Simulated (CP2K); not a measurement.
# NEXAFS of trioxane from linear-response TDDFT, part 2 of 2

Wanted: line positions and strengths at the O K edge of trioxane.

CP2K 2026.2; core excitations of trioxane by linear-response TDDFT with core-valence separation.

So far. Step 4 (GW2X correction, O K edge): Against PBEh(45%) in aug-cc-pVDZ, the leading line moves by +4.91 eV, to 536.99 eV. Step 5 (Another functional, O K edge): Against PBEh(45%) in aug-cc-pVDZ, the leading line moves by -19.78 eV, to 512.30 eV; the strength of O2's goes from 0.0155 to 0.0016, so the two may not be the same state. The next line of O2 over the strength cut lies 1.77 eV higher, against 0.64.

### Step 6. Another basis, O K edge

Level of this step: core excitations by linear-response TDDFT with core-valence separation, all-electron GAPW, PBEh(45%) (CP2K).

Changed: basis from aug-cc-pVDZ to 6-31G*.

Input file run.inp:

```
&GLOBAL
  PROJECT mol
  RUN_TYPE ENERGY
  PRINT_LEVEL LOW
  PREFERRED_DIAG_LIBRARY SCALAPACK
&END GLOBAL
&FORCE_EVAL
  &DFT
    BASIS_SET_FILE_NAME EMSL_BASIS_SETS
    POTENTIAL_FILE_NAME POTENTIAL
    AUTO_BASIS RI_XAS MEDIUM
    CHARGE 0
    &MGRID
      CUTOFF 300
      REL_CUTOFF 50
      NGRIDS 5
    &END MGRID
    &QS
      METHOD GAPW
    &END QS
    &POISSON
      PERIODIC NONE
      PSOLVER WAVELET
    &END POISSON
    &SCF
      SCF_GUESS ATOMIC
      EPS_SCF 1.0E-07
      MAX_SCF 60
    &END SCF
    &XC
      &XC_FUNCTIONAL
        &HYB_GGA_XC_PBEH
          _BETA 0.45
        &END HYB_GGA_XC_PBEH
      &END XC_FUNCTIONAL
      &HF
        FRACTION 0.45
        &MEMORY
          MAX_MEMORY 6000
        &END MEMORY
      &END HF
    &END XC
    &XAS_TDP
      &DONOR_STATES
        DEFINE_EXCITED BY_INDEX
        ATOM_LIST 2
        STATE_TYPES 1s
        N_SEARCH 6
        LOCALIZE
      &END DONOR_STATES
      TAMM_DANCOFF T
      N_EXCITED 30
      GRID O 150 200
      &KERNEL
        RI_REGION 3
        &XC_FUNCTIONAL
          &HYB_GGA_XC_PBEH
            _BETA 0.45
          &END HYB_GGA_XC_PBEH
        &END XC_FUNCTIONAL
        &EXACT_EXCHANGE
          FRACTION 0.45
        &END EXACT_EXCHANGE
      &END KERNEL
    &END XAS_TDP
    &LOCALIZE
    &END LOCALIZE
  &END DFT
  &SUBSYS
    &CELL
      ABC 12 12 12
      PERIODIC NONE
    &END CELL
    &TOPOLOGY
      &CENTER_COORDINATES
      &END CENTER_COORDINATES
    &END TOPOLOGY
    &COORD
      C     1.280827   -0.007578    0.387794
      O     0.410842    0.909369    1.047265
      C    -0.781618    1.051556    0.287877
      O    -1.433127   -0.200720    0.123978
      C    -0.538719   -1.107200   -0.521323
      O     0.669711   -1.284673    0.217938
      H     2.159706   -0.144899    1.025217
      H     1.563797    0.400840   -0.605738
      H    -0.541373    1.482193   -0.707744
      H    -1.455488    1.704599    0.851211
      H    -0.295963   -0.724503   -1.535128
      H    -1.038597   -2.078983   -0.571349
    &END COORD
    &KIND C
      BASIS_SET 6-31G*
      POTENTIAL ALL
    &END KIND
    &KIND O
      BASIS_SET 6-31G*
      POTENTIAL ALL
    &END KIND
    &KIND H
      BASIS_SET 6-31G*
      POTENTIAL ALL
    &END KIND
  &END SUBSYS
&END FORCE_EVAL
```

The run is started by

```bash
OMP_NUM_THREADS=2 cp2k.psmp -i run.inp -o run.out
```

Numbers of over 12 decimals in the logs are rounded to 6 here.

Log:

```text
 [... SCF ...]
 Total energy:                                              -343.200919
 [...]
  # Start of calculations for donor state of type 1s for atom   2 of kind O
    The following localized MO(s) have been associated with the donor state(s)
    based on the overlap with the components of a minimal STO basis:
                                             Spin   MO index     overlap(sum)
                                                1          3          0.99855
    The next best overlap for spin 1 is 0.00000 for MO with index    1
    Mulliken population analysis retricted to the associated MO(s) yields:
                                                  Spin  MO index     charge
                                                     1         3      0.999
    Calculations done:
    First singlet XAS excitation energy (eV):                532.462742
  !===========================================================================!
  !     End of TDDFPT driven X-rays absorption spectroscopy calculations      !
  !===========================================================================!
 ENERGY| Total FORCE_EVAL ( QS ) energy [hartree]           -343.200919
```

Elapsed: 21 s, on 2 threads of Arm Neoverse V2, shared host; peak memory 1.1 GiB.

Against PBEh(45%) in aug-cc-pVDZ, the leading line moves by +0.38 eV, to 532.46 eV; the strength of O2's goes from 0.0155 to 0.0245. The next line of O2 over the strength cut lies 1.13 eV higher, against 0.64.

| atom | energy (eV) | states | strength, one atom |
| --- | --- | --- | --- |
| O2 (bonded to 2 C), 3 alike | 532.46 | 1 | 0.0245 |
|  | 533.59 | 1 | 0.0584 |
|  | 534.16 | 1 | 0.0041 |
|  | 534.65 | 1 | 0.0028 |

### Step 7. Full TDDFT, O K edge

Changed: the Tamm–Dancoff approximation dropped. The orbitals of the earlier run with this functional and basis are copied in, so most of the SCF is skipped.

Input file run.inp:

```
&GLOBAL
  PROJECT mol
  RUN_TYPE ENERGY
  PRINT_LEVEL LOW
  PREFERRED_DIAG_LIBRARY SCALAPACK
&END GLOBAL
&FORCE_EVAL
  &DFT
    BASIS_SET_FILE_NAME EMSL_BASIS_SETS
    POTENTIAL_FILE_NAME POTENTIAL
    AUTO_BASIS RI_XAS MEDIUM
    CHARGE 0
    &MGRID
      CUTOFF 300
      REL_CUTOFF 50
      NGRIDS 5
    &END MGRID
    &QS
      METHOD GAPW
    &END QS
    &POISSON
      PERIODIC NONE
      PSOLVER WAVELET
    &END POISSON
    &SCF
      SCF_GUESS RESTART
      EPS_SCF 1.0E-07
      MAX_SCF 60
    &END SCF
    &XC
      &XC_FUNCTIONAL
        &HYB_GGA_XC_PBEH
          _BETA 0.45
        &END HYB_GGA_XC_PBEH
      &END XC_FUNCTIONAL
      &HF
        FRACTION 0.45
        &MEMORY
          MAX_MEMORY 6000
        &END MEMORY
      &END HF
    &END XC
    &XAS_TDP
      &DONOR_STATES
        DEFINE_EXCITED BY_INDEX
        ATOM_LIST 2
        STATE_TYPES 1s
        N_SEARCH 6
        LOCALIZE
      &END DONOR_STATES
      TAMM_DANCOFF F
      N_EXCITED 30
      GRID O 150 200
      &KERNEL
        RI_REGION 3
        &XC_FUNCTIONAL
          &HYB_GGA_XC_PBEH
            _BETA 0.45
          &END HYB_GGA_XC_PBEH
        &END XC_FUNCTIONAL
        &EXACT_EXCHANGE
          FRACTION 0.45
        &END EXACT_EXCHANGE
      &END KERNEL
    &END XAS_TDP
    &LOCALIZE
    &END LOCALIZE
  &END DFT
  &SUBSYS
    &CELL
      ABC 12 12 12
      PERIODIC NONE
    &END CELL
    &TOPOLOGY
      &CENTER_COORDINATES
      &END CENTER_COORDINATES
    &END TOPOLOGY
    &COORD
      C     1.280827   -0.007578    0.387794
      O     0.410842    0.909369    1.047265
      C    -0.781618    1.051556    0.287877
      O    -1.433127   -0.200720    0.123978
      C    -0.538719   -1.107200   -0.521323
      O     0.669711   -1.284673    0.217938
      H     2.159706   -0.144899    1.025217
      H     1.563797    0.400840   -0.605738
      H    -0.541373    1.482193   -0.707744
      H    -1.455488    1.704599    0.851211
      H    -0.295963   -0.724503   -1.535128
      H    -1.038597   -2.078983   -0.571349
    &END COORD
    &KIND C
      BASIS_SET aug-cc-pVDZ
      POTENTIAL ALL
    &END KIND
    &KIND O
      BASIS_SET aug-cc-pVDZ
      POTENTIAL ALL
    &END KIND
    &KIND H
      BASIS_SET aug-cc-pVDZ
      POTENTIAL ALL
    &END KIND
  &END SUBSYS
&END FORCE_EVAL
```

Log:

```text
 [... SCF ...]
 Total energy:                                              -343.258835
 [...]
  # Start of calculations for donor state of type 1s for atom   2 of kind O
    The following localized MO(s) have been associated with the donor state(s)
    based on the overlap with the components of a minimal STO basis:
                                             Spin   MO index     overlap(sum)
                                                1          3          0.99678
    The next best overlap for spin 1 is 0.00000 for MO with index    1
    Mulliken population analysis retricted to the associated MO(s) yields:
                                                  Spin  MO index     charge
                                                     1         3      0.997
    Calculations done:
    First singlet XAS excitation energy (eV):                532.073273
  !===========================================================================!
  !     End of TDDFPT driven X-rays absorption spectroscopy calculations      !
  !===========================================================================!
 ENERGY| Total FORCE_EVAL ( QS ) energy [hartree]           -343.258835
```

Elapsed: 18 s, on 2 threads; peak memory 1.8 GiB; 33 s of CPU time.

Against PBEh(45%) in aug-cc-pVDZ, the leading line moves by -0.01 eV, to 532.07 eV.

### Step 8. The O K edge level by level

| level | exact exchange (%) | O2 (eV) |
| --- | --- | --- |
| PBE | 0 | 512.30 |
| PBEh(45%) | 45 | 532.08 |
| PBEh(45%) + GW2X | 45 | 536.99 |

Leading lines.

### Step 9. Summary of results

| Quantity | Value |
| --- | --- |
| O 1s ionisation energy, PBEh(45%) + GW2X | O2 538.67 eV |
| O K edge, leading lines, PBEh(45%) + GW2X | O2 536.99 eV |

At the O K edge the leading line of O2 moves from 512.3 eV (PBE) to 532.1 eV (PBEh(45%)); with GW2X it lies at 537.0 eV (PBEh(45%)). Lines are vertical, at one geometry, with no vibrational structure. GW2X ionisation energies and lines can be off by 1 to 2 eV either way, and a good line position may hide errors that cancel. These values hold no scalar relativity, about 0.4 eV for O 1s. Rydberg lines, and the discretised continuum above threshold, depend on the basis and the box.

[Banner, clock and machine lines of the logs are left out without a mark of their own.]

[Logs are printed without paths, hosts, clocks, repeated set-up lines and the standing remarks that a program may print on its own settings, such as how far it seeks lower states.]

[Hosts, paths, dates, database ids (printed as entryN), source tags and the programs' standing remarks are cut or masked in the printed files.]
